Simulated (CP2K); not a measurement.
## NEXAFS of hydroxycyclopropane from linear-response TDDFT

Wanted: line positions and strengths at the C K edge of hydroxycyclopropane.

Method: linear-response TDDFT with core-valence separation, all-electron GAPW, in CP2K 2026.2.

Most raw output is cut from this account.

## Step 1: Set-up

Bond lengths: O1–C2 1.432 Å, C2–C3 1.500 Å, C2–C4 1.500 Å, C3–C4 1.502 Å, O1–H5 0.973 Å, C2–H6 1.085 Å, C3–H7 1.083 Å, C3–H8 1.084 Å, C4–H9 1.084 Å, C4–H10 1.083 Å. Angles: O1–C2–C3 115.2°, O1–C2–C4 115.6°, O1–C2–H6 117.9°, C3–C2–C4 60.1°, C3–C2–H6 117.3°, C4–C2–H6 118.0°, C2–O1–H5 111.0°, C2–C3–C4 60.0°, C2–C3–H7 117.8°, C2–C3–H8 117.9°, C4–C3–H7 118.2°, C4–C3–H8 118.1°, H7–C3–H8 114.4°, C2–C4–C3 59.9°.

## Step 2: Geometry

The start structure is a rough guess, built from the bonding pattern.

File run.inp:

```
&GLOBAL
  PROJECT mol
  RUN_TYPE GEO_OPT
  PRINT_LEVEL LOW
  PREFERRED_DIAG_LIBRARY SCALAPACK
&END GLOBAL
&MOTION
  &GEO_OPT
    OPTIMIZER BFGS
    MAX_ITER 60
    MAX_FORCE 6.0E-4
    MAX_DR 6.0E-3
    RMS_DR 3.0E-3
  &END GEO_OPT
&END MOTION
&FORCE_EVAL
  &DFT
    BASIS_SET_FILE_NAME BASIS_MOLOPT_UZH
    POTENTIAL_FILE_NAME POTENTIAL_UZH
    CHARGE 0
    &MGRID
      CUTOFF 320
      REL_CUTOFF 40
    &END MGRID
    &SCF
      EPS_SCF 1.0E-6
      MAX_SCF 60
    &END SCF
    &XC
      &XC_FUNCTIONAL PBE
      &END XC_FUNCTIONAL
    &END XC
  &END DFT
  &SUBSYS
    &CELL
      ABC 12 12 12
      PERIODIC XYZ
    &END CELL
    &TOPOLOGY
      &CENTER_COORDINATES
      &END CENTER_COORDINATES
    &END TOPOLOGY
    &COORD
      O     1.276700   -0.926400   -0.709700
      C     0.386900   -0.448700    0.305500
      C    -1.032000   -0.243100   -0.134500
      C    -0.139400    0.941300    0.103700
      H     2.190200   -0.642200   -0.534700
      H     0.547600   -0.789000    1.323500
      H    -1.818000   -0.443700    0.583100
      H    -1.286300   -0.493800   -1.157700
      H     0.198700    1.498800   -0.761700
      H    -0.324400    1.546900    0.982500
    &END COORD
    &KIND O
      BASIS_SET TZV2P-MOLOPT-PBE-GTH-q6
      POTENTIAL GTH-PBE-q6
    &END KIND
    &KIND C
      BASIS_SET TZV2P-MOLOPT-PBE-GTH-q4
      POTENTIAL GTH-PBE-q4
    &END KIND
    &KIND H
      BASIS_SET TZV2P-MOLOPT-PBE-GTH-q1
      POTENTIAL GTH-PBE-q1
    &END KIND
  &END SUBSYS
&END FORCE_EVAL
```

The run is started by

```console
> OMP_NUM_THREADS=2 cp2k.psmp -i run.inp -o run.out
```

Elapsed: 2.9 min, on 2 threads of Arm Neoverse V1, shared host; peak memory 1 GiB; 4.9 min of CPU time.

The optimisation converged. Bond lengths (Å): O1–C2 1.419, C2–C3 1.497, C2–C4 1.511, C3–C4 1.522, O–H 0.973, C–H 1.089 to 1.094.

## Step 3: C K edge, PBEh(45%), aug-cc-pVDZ

One atom of each bonding pattern is excited: C2 (bonded to 2 C, O and H) and C3 (bonded to 2 C and 2 H). In this conformer some atoms with the same bonds differ in their surroundings; their lines aren't computed.

File run.inp:

```
&GLOBAL
  PROJECT mol
  RUN_TYPE ENERGY
  PRINT_LEVEL LOW
  PREFERRED_DIAG_LIBRARY SCALAPACK
&END GLOBAL
&FORCE_EVAL
  &DFT
    BASIS_SET_FILE_NAME EMSL_BASIS_SETS
    POTENTIAL_FILE_NAME POTENTIAL
    AUTO_BASIS RI_XAS MEDIUM
    CHARGE 0
    &MGRID
      CUTOFF 300
      REL_CUTOFF 50
      NGRIDS 5
    &END MGRID
    &QS
      METHOD GAPW
    &END QS
    &POISSON
      PERIODIC NONE
      PSOLVER WAVELET
    &END POISSON
    &SCF
      SCF_GUESS ATOMIC
      EPS_SCF 1.0E-07
      MAX_SCF 60
    &END SCF
    &XC
      &XC_FUNCTIONAL
        &HYB_GGA_XC_PBEH
          _BETA 0.45
        &END HYB_GGA_XC_PBEH
      &END XC_FUNCTIONAL
      &HF
        FRACTION 0.45
        &MEMORY
          MAX_MEMORY 4800
        &END MEMORY
      &END HF
    &END XC
    &XAS_TDP
      &DONOR_STATES
        DEFINE_EXCITED BY_INDEX
        ATOM_LIST 2 3
        STATE_TYPES 1s 1s
        N_SEARCH 4
        LOCALIZE
      &END DONOR_STATES
      TAMM_DANCOFF T
      N_EXCITED 30
      GRID C 150 200
      &KERNEL
        RI_REGION 3
        &XC_FUNCTIONAL
          &HYB_GGA_XC_PBEH
            _BETA 0.45
          &END HYB_GGA_XC_PBEH
        &END XC_FUNCTIONAL
        &EXACT_EXCHANGE
          FRACTION 0.45
        &END EXACT_EXCHANGE
      &END KERNEL
    &END XAS_TDP
    &LOCALIZE
    &END LOCALIZE
  &END DFT
  &SUBSYS
    &CELL
      ABC 12 12 12
      PERIODIC NONE
    &END CELL
    &TOPOLOGY
      &CENTER_COORDINATES
      &END CENTER_COORDINATES
    &END TOPOLOGY
    &COORD
      O     1.273500   -0.976881   -0.675893
      C     0.391280   -0.437797    0.295937
      C    -1.028391   -0.256395   -0.142649
      C    -0.150878    0.960754    0.113991
      H     2.151644   -0.586726   -0.523258
      H     0.569844   -0.789246    1.316286
      H    -1.824336   -0.493038    0.561250
      H    -1.240780   -0.496694   -1.182961
      H     0.193193    1.508332   -0.762238
      H    -0.335077    1.567692    0.999536
    &END COORD
    &KIND O
      BASIS_SET aug-cc-pVDZ
      POTENTIAL ALL
    &END KIND
    &KIND C
      BASIS_SET aug-cc-pVDZ
      POTENTIAL ALL
    &END KIND
    &KIND H
      BASIS_SET aug-cc-pVDZ
      POTENTIAL ALL
    &END KIND
  &END SUBSYS
&END FORCE_EVAL
```

Wall time 48 s (2 threads); peak memory 1.4 GiB; 82 s of CPU time.

146 basis functions. The leading line of an atom is its first one with 35 % of the strongest within 2.5 eV of its lowest line over the strength cut. The first lines with a strength over 0.0015, states within 0.01 eV together:

```
                       atom  energy (eV)  states  strength, one atom
C2 (bonded to 2 C, O and H)       285.12       1              0.0190
                                  285.94       1              0.0078
                                  286.23       1              0.0097
                                  286.52       1              0.0088
                                  286.57       1              0.0233
                                  286.78       1              0.0127
                                  287.59       1              0.0082
 C3 (bonded to 2 C and 2 H)       284.02       1              0.0083
                                  284.41       1              0.0107
                                  284.57       1              0.0119
                                  284.97       1              0.0032
                                  285.27       1              0.0121
                                  285.51       1              0.0173
                                  285.96       1              0.0031
```

On this uncorrected scale the thresholds (GW2X ionisation energy less its shift, from the run below) lie at C2 287.4 and C3 285.9 eV; lines above them are discretised continuum.

Broadened with Gaussians of full width 0.5 eV, alike atoms added (oscillator strength per eV; rows of zeros left out):

```
E (eV)    sum     C2     C3
283.50  0.001  0.000  0.001
283.75  0.007  0.000  0.007
284.00  0.019  0.000  0.019
284.25  0.031  0.000  0.031
284.50  0.042  0.000  0.041
284.75  0.034  0.008  0.026
285.00  0.051  0.030  0.021
285.25  0.070  0.030  0.040
285.50  0.055  0.009  0.046
285.75  0.035  0.012  0.024
286.00  0.040  0.027  0.013
286.25  0.064  0.046  0.018
286.50  0.101  0.076  0.025
286.75  0.084  0.064  0.019
287.00  0.034  0.021  0.013
287.25  0.024  0.009  0.015
287.50  0.039  0.027  0.012
287.75  0.049  0.038  0.011
288.00  0.042  0.023  0.019
288.25  0.040  0.015  0.025
288.50  0.040  0.015  0.025
288.75  0.037  0.011  0.026
289.00  0.026  0.007  0.019
289.25  0.014  0.006  0.008
289.50  0.020  0.009  0.011
289.75  0.040  0.018  0.023
290.00  0.034  0.018  0.017
290.25  0.022  0.014  0.008
290.50  0.030  0.024  0.006
290.75  0.031  0.027  0.004
291.00  0.031  0.023  0.008
291.25  0.057  0.042  0.016
291.50  0.058  0.044  0.014
291.75  0.037  0.030  0.008
292.00  0.019  0.009  0.010
```

## Step 4: GW2X correction, C K edge

Changed: GW2X switched on. The orbitals of the earlier run with this functional and basis are copied in, so most of the SCF is skipped.

run.inp, as its differences from that of step 3:

```diff
@@ -25,3 +25,3 @@
     &SCF
-      SCF_GUESS ATOMIC
+      SCF_GUESS RESTART
       EPS_SCF 1.0E-07
@@ -64,2 +64,4 @@
       &END KERNEL
+      &GW2X
+      &END GW2X
     &END XAS_TDP
```

It took 19 s on 2 threads; peak memory 1.4 GiB; 33 s of CPU time.

The closing ENERGY line (-191.930 Ha) differs from the SCF total energy (-192.934 Ha); it is printed after the GW2X step and isn't used here.

Against PBEh(45%) in aug-cc-pVDZ, the leading lines move by +5.97 eV (C2, to 291.09) and +6.04 eV (C3, to 290.06).

```
atom  GW2X shift (eV)  core ionisation energy (eV)  leading line (eV)  term value (eV)
  C2             5.97                       293.34             291.09             2.25
  C3             6.03                       291.90             290.06             1.84
```

## Step 5: Another basis, C K edge

Changed: basis from aug-cc-pVDZ to pc-2.

run.inp, as its differences from that of step 3:

```diff
@@ -90,3 +90,3 @@
     &KIND O
-      BASIS_SET aug-cc-pVDZ
+      BASIS_SET pc-2
       POTENTIAL ALL
@@ -94,3 +94,3 @@
     &KIND C
-      BASIS_SET aug-cc-pVDZ
+      BASIS_SET pc-2
       POTENTIAL ALL
@@ -98,3 +98,3 @@
     &KIND H
-      BASIS_SET aug-cc-pVDZ
+      BASIS_SET pc-2
       POTENTIAL ALL
```

It took 65 s on 2 threads; peak memory 2 GiB.

Against PBEh(45%) in aug-cc-pVDZ, the leading lines move by +0.01 eV (C2, to 285.13) and +0.08 eV (C3, to 284.10); the strength of C2's goes from 0.0190 to 0.0268. The next line of C2 over the strength cut lies 0.94 eV higher, against 0.82.

```
                       atom  energy (eV)  states  strength, one atom
C2 (bonded to 2 C, O and H)       285.13       1              0.0268
                                  286.07       1              0.0135
                                  286.30       1              0.0393
                                  286.64       1              0.0157
 C3 (bonded to 2 C and 2 H)       284.10       1              0.0155
                                  284.47       1              0.0153
                                  284.62       1              0.0284
                                  285.34       1              0.0078
```

## Step 6: Another input, C K edge

In this try the input is made faulty on purpose, to show what that does.

run.inp, as its differences from that of step 3:

```diff
@@ -25,3 +25,3 @@
     &SCF
-      SCF_GUESS ATOMIC
+      SCF_GUESS RESTART
       EPS_SCF 1.0E-07
@@ -48,3 +48,2 @@
         N_SEARCH 4
-        LOCALIZE
       &END DONOR_STATES
@@ -65,4 +64,2 @@
     &END XAS_TDP
-    &LOCALIZE
-    &END LOCALIZE
   &END DFT
```

It took 18 s on 2 threads; peak memory 1.4 GiB.

The input has a fault: the core orbitals of equivalent atoms are not localised. Against PBEh(45%) in aug-cc-pVDZ, the leading lines move by 0.00 eV (C2, to 285.12) and +0.05 eV (C3, to 284.07).

The donor orbital has only 98 % of its charge on the excited atom.

```
                       atom  energy (eV)  states  strength, one atom
C2 (bonded to 2 C, O and H)       285.12       1              0.0190
                                  285.94       1              0.0078
                                  286.23       1              0.0097
                                  286.52       1              0.0087
 C3 (bonded to 2 C and 2 H)       284.07       1              0.0077
                                  284.46       1              0.0093
                                  284.62       1              0.0108
                                  285.01       1              0.0029
```

## Step 7: The C K edge level by level

```
           level  exact exchange (%)  C2 (eV)  C3 (eV)
       PBEh(45%)                  45   285.12   284.02
PBEh(45%) + GW2X                  45   291.09   290.06
```

Leading lines.

## Step 8: Summary of results

```yaml
c_1s_ionisation_energy_pbeh_45_gw2x: C2 293.34 and C3 291.90 eV
c_k_edge_leading_lines_pbeh_45_gw2x: C2 291.09 eV and C3 290.06 eV
```

At PBEh(45%) + GW2X the leading lines run from C3 (bonded to 2 C and 2 H) to C2 (bonded to 2 C, O and H) over 1.03 eV. Lines are vertical, at one geometry, with no vibrational structure. GW2X ionisation energies and lines can be off by 1 to 2 eV either way, and a good line position may hide errors that cancel. Atoms with the same bonds but other surroundings in this conformer are left out. These values hold no scalar relativity, about 0.1 eV for C 1s. Rydberg lines, and the discretised continuum above threshold, depend on the basis and the box.

[Logs are printed without paths, hosts, clocks, repeated set-up lines and the standing remarks that a program may print on its own settings, such as how far it seeks lower states.]

[Hosts, paths, dates, database ids (printed as entryN), source tags and the programs' standing remarks are cut or masked in the printed files.]
